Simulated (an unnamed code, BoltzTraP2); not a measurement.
# Band extrema and thermoelectric coefficients of AlBP2 (invented, CuAu-ordered zincblende type), part 2 of 4

Wanted: the gap, valleys, effective masses and constant-relaxation-time transport of AlBP2 (invented, CuAu-ordered zincblende type).

unnamed code; DFT PBEsol, scalar-relativistic, plane waves, PAW.

So far, gap on the ground-state mesh (eV): step 2 (a first look on a coarse mesh) 0.511; step 3 (relaxing cell and atoms) 0.582. The relaxed cell has a = 3.473, c = 5.209 Å (conventional setting).

## (4) Relaxation

Gaps and masses hang on the geometry, which is therefore relaxed at this level first.

The input, input.yaml:

```yaml
crystal:
  lattice:
    - [3.4728387325, 0.0, 0.0]
    - [0.0, 3.4728387325, 0.0]
    - [0.0, 0.0, 5.2091097651]
  atoms:
    - { symbol: B, position: [0.0, 0.0, 0.0] }
    - { symbol: Al, position: [0.5, 0.5, 0.5] }
    - { symbol: P, position: [0.0, 0.5, 0.206638613] }
    - { symbol: P, position: [0.5, 0.0, 0.793361387] }
kpoints:
  mp_grid: { grid: [10, 10, 8] }
hamiltonian:
  xc: pbesol
scf:
  occupations: { method: gaussian, width: 0.02 }
output:
  forces: true
  stress: true
  eigenvalues: true
  write_density: true
  write_potential: true
  elf: true
  volumetric_format: npy
relax:
  adjacent_minimum: "off"
  f_tol: 0.005
  max_steps: 80
  cell: { stress_tol: 0.05 }
```

Launch:

```sh
dft run input.yaml --threads 2 --pin off --max-ram 5120MiB --backend cpu --events-out ev --progress --plain --runs-dir out
```

Numbers of over 12 decimals in the logs are rounded to 6 here.

The program printed:

```text
[...]
Crystal: 4 atoms, lattice volume = 62.825 Å³
Basis set: ecut = 420 eV, 1237 PW (Γ), exchange–correlation on 48×48×72 points (8 copies of the dense FFT grid, shifted against one another)
Bands: 12, of which v1, the nominal top of the filled ones, is band 8 counted from 1 (7 counted from 0)
Symmetry: 8 space group operations
[...]
k-points: 105 of 800 (time reversal used)
[...]
SCF iter   1: F=—  HF=-2158.289378 eV  |F-HF|=—  |Δ(HF+E_count)|=         —  Δρ=4.10e-3  dr2=2.67e-2  ethr=1.77e-3  ⟨swp⟩=7.4  Hψ=10083  notcnv=0
[...]
SCF iter   6: F=-2158.282599 eV  HF=-2158.282599 eV  |F-HF|=8.97e-9  |Δ(HF+E_count)|=   8.76e-8  Δρ=8.16e-6  dr2=2.27e-8  ethr=6.25e-10  ⟨swp⟩=9.6  Hψ=10743  notcnv=0
SCF 1 converged in 6 iterations: F = -2158.282599 eV  dr2 = 2.27e-8
[...]
relax step   1: F+E_penalty+E_count = -2158.28259946 eV  Δ(F+E_penalty+E_count) = +0.000e0 eV  max|allowed force component| = 1.240e-2 eV/Å  Δτ_max = 0.0000 Å  P = -0.054 GPa  Ω = 62.825 Å³  (6 SCF iters, dr2 threshold 1.00e-7 eV, accepted)
Crystal: 4 atoms, lattice volume = 62.790 Å³
[...]
SCF iter   4: F=-2158.282663 eV  HF=-2158.282664 eV  |F-HF|=2.19e-8  |Δ(HF+E_count)|=   2.94e-7  Δρ=7.51e-6  dr2=4.24e-8  ethr=5.76e-10  ⟨swp⟩=10.0  Hψ=10683  notcnv=0
SCF 2 converged in 4 iterations: F = -2158.282663 eV  dr2 = 4.24e-8
[...]
relax step   2: F+E_penalty+E_count = -2158.28266350 eV  Δ(F+E_penalty+E_count) = -6.404e-5 eV  max|allowed force component| = 2.636e-2 eV/Å  Δτ_max = 0.0014 Å  P = -0.022 GPa  Ω = 62.790 Å³  energy of the carried Pulay correction = +1.453e-5 eV  (4 SCF iters, dr2 threshold 9.22e-8 eV, accepted)
Crystal: 4 atoms, lattice volume = 62.792 Å³
[...]
SCF iter   4: F=-2158.282747 eV  HF=-2158.282747 eV  |F-HF|=4.83e-10  |Δ(HF+E_count)|=   1.50e-7  Δρ=2.38e-6  dr2=1.71e-9  ethr=6.09e-10  ⟨swp⟩=9.6  Hψ=10422  notcnv=0
SCF 3 converged in 4 iterations: F = -2158.282747 eV  dr2 = 1.71e-9
relax step   3: F+E_penalty+E_count = -2158.28274688 eV  Δ(F+E_penalty+E_count) = -8.338e-5 eV  max|allowed force component| = 4.097e-3 eV/Å  Δτ_max = 0.0009 Å  P = -0.015 GPa  Ω = 62.792 Å³  energy of the carried Pulay correction = +1.370e-5 eV  (4 SCF iters, dr2 threshold 9.74e-8 eV, accepted)
[...]
SCF iter   1: F=—  HF=-2158.282759 eV  |F-HF|=—  |Δ(HF+E_count)|=         —  Δρ=3.93e-6  dr2=3.04e-9  ethr=9.52e-8  ⟨swp⟩=3.7  Hψ=14192  notcnv=0
eigensolver tolerance schedule: the retry pair's looser diagonalisation over-reported the residual by 5019.05 of it (diagonalisation noise at 0.18 of the residual, at the tolerance the schedule requests for it); recorded, not acted on — ethr = c·dr2/N_el stays at c = 1.0e-1
SCF iter   2: F=—  HF=-2158.282730 eV  |F-HF|=—  |Δ(HF+E_count)|=   2.84e-5  Δρ=1.99e-6  dr2=1.55e-9  ethr=1.90e-11  ⟨swp⟩=3.8  Hψ=2818  notcnv=0
[...]
SCF iter   5: F=-2158.282730 eV  HF=-2158.282730 eV  |F-HF|=5.00e-12  |Δ(HF+E_count)|=  3.64e-11  Δρ=1.13e-7  dr2=1.09e-11  ethr=1.00e-12  ⟨swp⟩=7.7  Hψ=7286  notcnv=0
SCF 4 converged in 5 iterations: F = -2158.282730 eV  dr2 = 1.09e-11
relax step   4: F+E_penalty+E_count = -2158.28273031 eV  Δ(F+E_penalty+E_count) = +1.656e-5 eV  max|allowed force component| = 4.092e-3 eV/Å  Δτ_max = 0.0000 Å  P = -0.015 GPa  Ω = 62.792 Å³  stress off target by 1.93e-2 GPa  SCF on the basis re-selected at this cell (its energy is not comparable with the rows above)  (5 SCF iters)
basis re-selected at this cell: Δ(F+E_penalty+E_count) = +1.656e-5 eV, ΔP = -0.000 GPa vs the last step (what re-selecting the basis moved, of the pressure what is left beyond the Pulay correction that the steps carried, after the strain that the cell walked since its last selection, with what the two solves' SCF thresholds leave and, on support functions, any second-order correction that the steps lacked; it is no m [...]
SCF converged after 5 iterations
Free energy (F): -2158.282730 eV
[...]
Internal energy: -2158.282730 eV  (E = F + TS)
E sigma→0 (E₀):  -2158.282730 eV
Fermi energy:    7.723547 eV
[...]
--- Forces (eV/Å), atoms counted from 1 ---
  atom   1  B      0.00000000    -0.00000000     0.00000000
  atom   2  Al     0.00000000    -0.00000000     0.00000000
  atom   3  P     -0.00000000     0.00000000    -0.00409218
  atom   4  P     -0.00000000     0.00000000     0.00409218
  max |Σ_I F_I| component: 3.40e-16 eV/Å
--- Stress (GPa, compression-positive) ---
       -0.019308       0.000000       0.000000
        0.000000      -0.019308       0.000000
        0.000000       0.000000      -0.007734
  P = ⅓ Tr σ = -0.0155 GPa (-0.155 kbar)
--- Band table (eV; the first three rows and the last of 105) ---
  k-point 0: bands = [... 4 lower, 3.6192, 6.8259, 7.4638, 7.4638, 8.0568, 8.4167, 10.7790, 10.8170]
  k-point 1: bands = [... 4 lower, 3.6502, 6.4349, 7.2935, 7.2935, 8.0956, 8.5740, 10.6520, 11.0903]
  k-point 2: bands = [... 4 lower, 3.7310, 5.5538, 6.9350, 6.9350, 8.2201, 8.8618, 10.4801, 11.7500]
  k-point 104: bands = [... 4 lower, 2.5092, 2.5800, 2.8861, 2.8861, 11.2693, 11.2693, 11.4086, 12.6565]
--- Relaxed structure (3 steps of the walk, 3 accepted, 1 SCFs on fresh bases) ---
[...]
cell:  # Å, volume = 62.7920 Å³
    - [3.469370, 0.0, 0]
    - [0.0, 3.469370, 0.0]
    - [0, 0.0, 5.216783]
  atoms:
    - { symbol: B, position: [0, 0.0, 0] }
    - { symbol: Al, position: [0.500000, 0.500000, 0.500000] }
    - { symbol: P, position: [0, 0.500000, 0.206734] }
    - { symbol: P, position: [0.500000, 0.0, 0.793266] }
```

Elapsed: 16 s, on 2 threads of AMD EPYC 7R43, shared host; peak memory 0.48 GiB.

Relaxation path:

```
step  energy less that of the first step (eV)  largest force component (eV/Å)  pressure (GPa)  volume (Å³)
   1                                   0.0000                          0.0124           -0.05        62.83
   2                                  -0.0001                          0.0264           -0.02        62.79
   3                                  -0.0001                          0.0041           -0.02        62.79
  4*                                  -0.0001                          0.0041           -0.02        62.79
```

Relaxation steps marked * repeat the geometry before them on a plane-wave basis chosen anew for their cell, so energy and pressure can jump there.

Forces are held to the 8 operations that the run works with; a distortion that breaks them can't arise in this run.

| conventional cell, symmetrised | before | after | change |
| --- | --- | --- | --- |
| a (Å) | 3.473 | 3.469 | -0.1 % |
| b (Å) | 3.473 | 3.469 | -0.1 % |
| c (Å) | 5.209 | 5.217 | +0.1 % |
| volume (Å³/atom) | 15.71 | 15.70 | -0.1 % |

Numbers from this step:

| Quantity | Value |
| --- | --- |
| free energy | -2158.2827 eV |
| pressure | -0.01545 GPa |
| energy per atom | -539.5707 eV |
| volume per atom | 15.70 Å³ |
| CBM k | 0.4, 0.4, 0 |
| gap on the ground-state mesh | 0.5200 eV |
| direct gap on the ground-state mesh | 0.5930 eV |

ELF in the ac plane at fractional y = 0.000, with atoms of B and P within 0.2 Å of it. It is the smooth field of the valence electrons, not physical close to the nuclei.

Ten even steps from '0' (0.01) to '9' (0.93), each cell a mean:
```
02799987899961
36999965799985
57999721389997
56898400058986
34676200037764
12465311246542
01356666666421
00146788875310
00135778764210
00023566653100
00012344431000
00000122210000
00000000000000
00000000000000
11000000000011
32210000000122
44320000001234
55431000002345
34443211123444
01355433345531
00477766677630
```
Columns run along a (3.5 Å), rows up along c (5.2 Å). Atoms in or near the plane, at fractional coordinates: B at (0.00, 0.00), P at (0.50, 0.79).

Valence density in the ac plane at fractional y = 0.000, with atoms of B and P within 0.2 Å of it. It is the smooth field of the valence electrons, not physical close to the nuclei.

Values in e/Å³, 21 rows by 14 columns, each cell a mean:
```
0.45 0.62 0.73 0.67 0.60 0.58 0.55 0.53 0.55 0.58 0.62 0.69 0.72 0.58
0.60 0.66 0.71 0.73 0.77 0.76 0.66 0.59 0.68 0.77 0.76 0.72 0.71 0.65
0.49 0.52 0.59 0.71 0.83 0.76 0.49 0.35 0.54 0.79 0.81 0.68 0.58 0.51
0.31 0.34 0.43 0.61 0.74 0.57 0.22 0.09 0.29 0.64 0.73 0.56 0.41 0.33
0.18 0.21 0.30 0.47 0.62 0.49 0.21 0.11 0.26 0.54 0.60 0.42 0.28 0.20
0.11 0.14 0.21 0.35 0.53 0.56 0.46 0.41 0.49 0.57 0.49 0.31 0.19 0.13
0.07 0.09 0.14 0.25 0.43 0.59 0.68 0.70 0.67 0.56 0.38 0.22 0.13 0.08
0.05 0.06 0.09 0.17 0.29 0.43 0.56 0.60 0.53 0.40 0.25 0.14 0.09 0.06
0.04 0.04 0.07 0.12 0.19 0.28 0.36 0.39 0.34 0.26 0.17 0.10 0.06 0.04
0.03 0.04 0.05 0.08 0.13 0.18 0.22 0.24 0.21 0.17 0.12 0.07 0.05 0.04
0.03 0.03 0.04 0.06 0.08 0.11 0.13 0.14 0.13 0.11 0.08 0.06 0.04 0.03
0.03 0.04 0.04 0.05 0.06 0.07 0.08 0.08 0.08 0.07 0.06 0.05 0.04 0.04
0.04 0.04 0.04 0.05 0.05 0.05 0.06 0.06 0.06 0.05 0.05 0.05 0.04 0.04
0.06 0.06 0.06 0.05 0.05 0.04 0.04 0.04 0.04 0.04 0.05 0.05 0.06 0.06
0.10 0.09 0.08 0.06 0.05 0.04 0.03 0.03 0.04 0.04 0.05 0.07 0.08 0.10
0.16 0.15 0.12 0.09 0.06 0.04 0.03 0.03 0.03 0.05 0.06 0.09 0.12 0.15
0.26 0.23 0.18 0.12 0.08 0.05 0.04 0.03 0.04 0.05 0.09 0.13 0.19 0.24
0.43 0.38 0.28 0.18 0.11 0.07 0.05 0.05 0.06 0.08 0.12 0.20 0.30 0.39
0.58 0.53 0.41 0.27 0.17 0.12 0.09 0.08 0.09 0.12 0.19 0.30 0.44 0.55
0.48 0.54 0.52 0.38 0.26 0.20 0.16 0.15 0.17 0.21 0.28 0.42 0.54 0.53
0.29 0.49 0.62 0.51 0.39 0.33 0.30 0.29 0.30 0.34 0.42 0.55 0.62 0.45
```
Columns run along a (3.5 Å), rows up along c (5.2 Å). Atoms in or near the plane, at fractional coordinates: B at (0.00, 0.00), P at (0.50, 0.79).

Electrostatic potential energy in the ac plane at fractional y = 0.000, with atoms of B and P within 0.2 Å of it. With pseudopotentials it is smooth inside the atoms' cores, unlike the true potential.

Ten even steps from '0' (-58 eV) to '9' (11 eV), each cell a mean:
```
02588877788741
35787643468864
78886300137887
99985100026899
99985100026899
99986310137999
99998643468999
99999887889999
99999999999999
99999999999999
99999999999999
99999999999999
99999999999999
99999999999999
99999999999999
99999999999999
99999999999999
88999999999988
45799999999875
12589999999852
01489999999730
```
Columns run along a (3.5 Å; values clipped at the 3rd and 97th percentile), rows up along c (5.2 Å). Atoms in or near the plane, at fractional coordinates: B at (0.00, 0.00), P at (0.50, 0.79).

## (5) Tighter thresholds

The runs that follow take small differences, which need a base closer to rest than an ordinary relaxation gives.

The input, input.yaml:

```yaml
crystal:
  lattice:
    - [3.4693702227, 0.0, 0.0]
    - [0.0, 3.4693702227, 0.0]
    - [0.0, 0.0, 5.2167825607]
  atoms:
    - { symbol: B, position: [0.0, 0.0, 0.0] }
    - { symbol: Al, position: [0.5, 0.5, 0.5] }
    - { symbol: P, position: [0.0, 0.5, 0.2067342793] }
    - { symbol: P, position: [0.5, 0.0, 0.7932657207] }
kpoints:
  mp_grid: { grid: [10, 10, 8] }
hamiltonian:
  xc: pbesol
scf:
  occupations: { method: fixed }
output:
  forces: true
  stress: true
  eigenvalues: true
relax:
  adjacent_minimum: "off"
  f_tol: 0.001
  max_steps: 60
  cell: { stress_tol: 0.01 }
```

The program printed:

```text
[...]
Crystal: 4 atoms, lattice volume = 62.792 Å³
Basis set: ecut = 420 eV, 1237 PW (Γ), exchange–correlation on 48×48×72 points (8 copies of the dense FFT grid, shifted against one another)
Bands: 12, of which v1, the nominal top of the filled ones, is band 8 counted from 1 (7 counted from 0)
Symmetry: 8 space group operations
[...]
k-points: 105 of 800 (time reversal used)
[...]
--- Relaxed structure (3 steps of the walk, 3 accepted, 1 SCFs on fresh bases) ---
[...]
cell:  # Å, volume = 62.7818 Å³
    - [3.469023, 0.0, 0]
    - [0.0, 3.469023, 0.0]
    - [0, 0.0, 5.216985]
  atoms:
    - { symbol: B, position: [0, 0.0, 0] }
    - { symbol: Al, position: [0.5, 0.5, 0.500000] }
    - { symbol: P, position: [0, 0.5, 0.206694] }
    - { symbol: P, position: [0.5, 0.0, 0.793306] }
[key lines of the parts left out:]
SCF converged after 6 iterations
Free energy (F): -2158.282728 eV
Fermi energy:    7.466850 eV
P = ⅓ Tr σ = -0.0004 GPa (-0.004 kbar)
```

Elapsed: 14 s, on 2 threads; peak memory 0.43 GiB; 28 s of CPU time.

Little changed from the start: no atom moved by 0.005 Å and no cell edge by 0.1 %.

Numbers from this step:

| Quantity | Value |
| --- | --- |
| pressure | -3.68e-4 GPa |
| gap on the ground-state mesh | 0.5184 eV |
| direct gap on the ground-state mesh | 0.5920 eV |

## (6) Bands over the whole zone

A mesh of 16×16×12 points at fixed density shows where the extrema lie and feeds the interpolation.

The input, input.yaml:

```yaml
crystal:
  lattice:
    - [3.4690233601, 0.0, 0.0]
    - [0.0, 3.4690233601, 0.0]
    - [0.0, 0.0, 5.2169845813]
  atoms:
    - { symbol: B, position: [0.0, 0.0, 0.0] }
    - { symbol: Al, position: [0.5, 0.5, 0.5] }
    - { symbol: P, position: [0.0, 0.5, 0.2066937654] }
    - { symbol: P, position: [0.5, 0.0, 0.7933062346] }
kpoints:
  mp_grid: { grid: [10, 10, 8] }
  band_path:
    path:
      - [[0.0, 0.0, 0.0], [0.0, 0.5, 0.0], [0.5, 0.5, 0.0], [0.0, 0.0, 0.0], [0.0, 0.0, 0.5], [0.0, 0.5, 0.5], [0.5, 0.5, 0.5], [0.0, 0.0, 0.5]]
      - [[0.0, 0.5, 0.0], [0.0, 0.5, 0.5]]
      - [[0.5, 0.5, 0.0], [0.5, 0.5, 0.5]]
    npoints: 8
hamiltonian:
  xc: pbesol
scf:
  occupations: { method: gaussian, width: 0.01 }
  n_extra_bands: 10
output:
  eigenvalues: true
  boltztrap: { nscf_kmesh: [16, 16, 12] }
checkpoint:
  read: start.run
  write: ck
  compress: false
  write_wavefunctions: false
  write_every: 100000
```

The program printed:

```text
Warning: checkpoint.read: basis.xc_grid differs: saved 2, current 1 (points along each axis for each point of the dense box; where the key is left out runs that use forces, runs that use the stress, dielectric runs by a finite field, finite-displacement phonons, runs of phonons.displacement_patterns under a GGA or a meta-GGA, phonons by method: dfpt, dielectric runs by the response, runs on support functions, runs on [...]
[...]
Crystal: 4 atoms, lattice volume = 62.782 Å³
Basis set: ecut = 420 eV, 1237 PW (Γ)
Bands: 18, of which v1, the nominal top of the filled ones, is band 8 counted from 1 (7 counted from 0)
Symmetry: 8 space group operations
[...]
k-points: 105 of 800 (time reversal used)
[...]
SCF iter   6: F=-2158.282750 eV  HF=-2158.282750 eV  |F-HF|=4.55e-13  |Δ(HF+E_count)|=    0.00e0  Δρ=3.08e-9  dr2=5.70e-15  ethr=1.00e-12  ⟨swp⟩=2.0  Hψ=7160  notcnv=0
SCF 1 converged in 6 iterations: F = -2158.282750 eV  dr2 = 5.70e-15
[...]
NSCF: frozen V_eff on 75 k-points
[...]
SCF converged after 6 iterations
Free energy (F): -2158.282750 eV
[...]
Internal energy: -2158.282750 eV  (E = F + TS)
E sigma→0 (E₀):  -2158.282750 eV
Fermi energy:    7.725959 eV
[...]
--- Band table (eV; the first three rows and the last of 105) ---
  k-point 0: bands = [... 4 lower, 3.6205, 6.8274, 7.4668, 7.4668, 8.0588, 8.4191, 10.7817, 10.8197, ... 6 higher]
  k-point 1: bands = [... 4 lower, 3.6515, 6.4364, 7.2966, 7.2966, 8.0977, 8.5762, 10.6547, 11.0930, ... 6 higher]
  k-point 2: bands = [... 4 lower, 3.7321, 5.5554, 6.9382, 6.9382, 8.2223, 8.8638, 10.4828, 11.7527, ... 6 higher]
  k-point 104: bands = [... 4 lower, 2.5104, 2.5810, 2.8875, 2.8875, 11.2703, 11.2703, 11.4100, 12.6586, ... 6 higher]
```

Wall time 15 s (2 threads); peak memory 0.47 GiB; 29 s of CPU time.

The electronic bands at the labelled points (eV, zero at the Fermi level of the run; v1 is the highest filled band, c1 the lowest empty one):

```csv
point,v4,v3,v2,v1,c1,c2,c3,c4
Γ,-4.11,-0.90,-0.26,-0.26,0.33,0.69,3.06,3.09
halfway,-3.69,-3.18,-2.32,-0.44,1.04,3.01,3.63,3.70
X,-5.28,-4.48,-3.08,-0.89,2.11,3.29,3.85,4.71
halfway,-4.89,-4.64,-4.16,-2.86,1.20,2.17,3.04,3.34
M,-4.50,-4.08,-4.08,-3.27,0.46,0.46,0.73,1.05
halfway,-5.34,-3.67,-2.84,-2.30,1.10,2.97,4.09,4.87
Γ,-4.11,-0.90,-0.26,-0.26,0.33,0.69,3.06,3.09
halfway,-3.99,-2.17,-0.79,-0.79,0.50,1.14,2.76,4.03
Z,-3.86,-3.86,-1.23,-1.23,0.81,1.26,3.36,3.80
halfway,-3.50,-3.01,-2.38,-0.98,1.69,2.93,3.15,4.34
R,-3.02,-2.24,-2.15,-0.79,0.94,2.49,2.85,3.75
halfway,-5.14,-3.55,-3.09,-2.83,2.24,3.04,3.05,3.62
A,-5.22,-5.14,-4.84,-4.84,3.54,3.54,3.68,4.93
halfway,-4.75,-4.25,-2.45,-1.80,2.19,2.39,4.74,4.90
Z,-3.86,-3.86,-1.23,-1.23,0.81,1.26,3.36,3.80
jump to X,-5.28,-4.48,-3.08,-0.89,2.11,3.29,3.85,4.71
halfway,-3.40,-3.40,-3.05,-0.84,1.83,3.07,3.28,4.15
R,-3.02,-2.24,-2.15,-0.79,0.94,2.49,2.85,3.75
jump to M,-4.50,-4.08,-4.08,-3.27,0.46,0.46,0.73,1.05
halfway,-4.88,-4.50,-4.50,-4.10,1.62,1.62,1.78,2.44
A,-5.22,-5.14,-4.84,-4.84,3.54,3.54,3.68,4.93
```

On this path the gap is indirect, 0.52 eV, with the valence top at Γ and the conduction bottom between M and Γ. The least direct gap is 0.59 eV.

## (7) Search between mesh points

An extremum need not lie on a mesh point. Small steps around each candidate give slope and curvature, and a Newton step moves towards the true extremum.

input.yaml, the sections that differ from step 6:

```yaml
kpoints:
  mp_grid: { grid: [10, 10, 8] }
output:
  eigenvalues: true
  eigenstates:
    kpoints:
      - [0.4375, 0.4375, 0.0]
      - [0.465206166, 0.4375, 0.0]
      - [0.4375, 0.465206166, 0.0]
      - [0.4375, 0.4375, 0.041666667]
      - [0.457091218, 0.457091218, 0.0]
      - [0.457091218, 0.417908782, 0.0]
      - [0.457091218, 0.4375, 0.029462783]
      - [0.457091218, 0.4375, -0.029462783]
      - [0.4375, 0.457091218, 0.029462783]
      - [0.4375, 0.457091218, -0.029462783]
      - [0.409793834, 0.4375, 0.0]
      - [0.4375, 0.409793834, 0.0]
      - [0.4375, 0.4375, -0.041666667]
      - [0.417908782, 0.417908782, 0.0]
      - [0.417908782, 0.457091218, 0.0]
      - [0.417908782, 0.4375, -0.029462783]
      - [0.417908782, 0.4375, 0.029462783]
      - [0.4375, 0.417908782, -0.029462783]
      - [0.4375, 0.417908782, 0.029462783]
# crystal, hamiltonian, scf, checkpoint: as in step 6
```

The program printed:

```text
[...]
Crystal: 4 atoms, lattice volume = 62.782 Å³
Basis set: ecut = 420 eV, 1237 PW (Γ)
Bands: 18, of which v1, the nominal top of the filled ones, is band 8 counted from 1 (7 counted from 0)
Symmetry: 8 space group operations
[...]
k-points: 105 of 800 (time reversal used)
[...]
SCF iter   6: F=-2158.282750 eV  HF=-2158.282750 eV  |F-HF|=4.55e-13  |Δ(HF+E_count)|=    0.00e0  Δρ=3.08e-9  dr2=5.70e-15  ethr=1.00e-12  ⟨swp⟩=2.0  Hψ=7160  notcnv=0
SCF 1 converged in 6 iterations: F = -2158.282750 eV  dr2 = 5.70e-15
[...]
SCF converged after 6 iterations
Free energy (F): -2158.282750 eV
[...]
Internal energy: -2158.282750 eV  (E = F + TS)
E sigma→0 (E₀):  -2158.282750 eV
Fermi energy:    7.725959 eV
[...]
--- Band table (eV; the first three rows and the last of 105) ---
  k-point 0: bands = [... 4 lower, 3.6205, 6.8274, 7.4668, 7.4668, 8.0588, 8.4191, 10.7817, 10.8197, ... 6 higher]
  k-point 1: bands = [... 4 lower, 3.6515, 6.4364, 7.2966, 7.2966, 8.0977, 8.5762, 10.6547, 11.0930, ... 6 higher]
  k-point 2: bands = [... 4 lower, 3.7321, 5.5554, 6.9382, 6.9382, 8.2223, 8.8638, 10.4828, 11.7527, ... 6 higher]
  k-point 104: bands = [... 4 lower, 2.5104, 2.5810, 2.8875, 2.8875, 11.2703, 11.2703, 11.4100, 12.6586, ... 6 higher]
```

It took 5.8 s on 2 threads; peak memory 0.46 GiB.

(Continued in part 3 of 4.)

[Launcher and loader lines and one remark on files are left out of these logs.]

[Logs are printed without paths, hosts, clocks, repeated set-up lines and the standing remarks that a program may print on its own settings, such as how far it seeks lower states.]

[Hosts, paths, dates, database ids (printed as entryN), source tags and the programs' standing remarks are cut or masked in the printed files.]
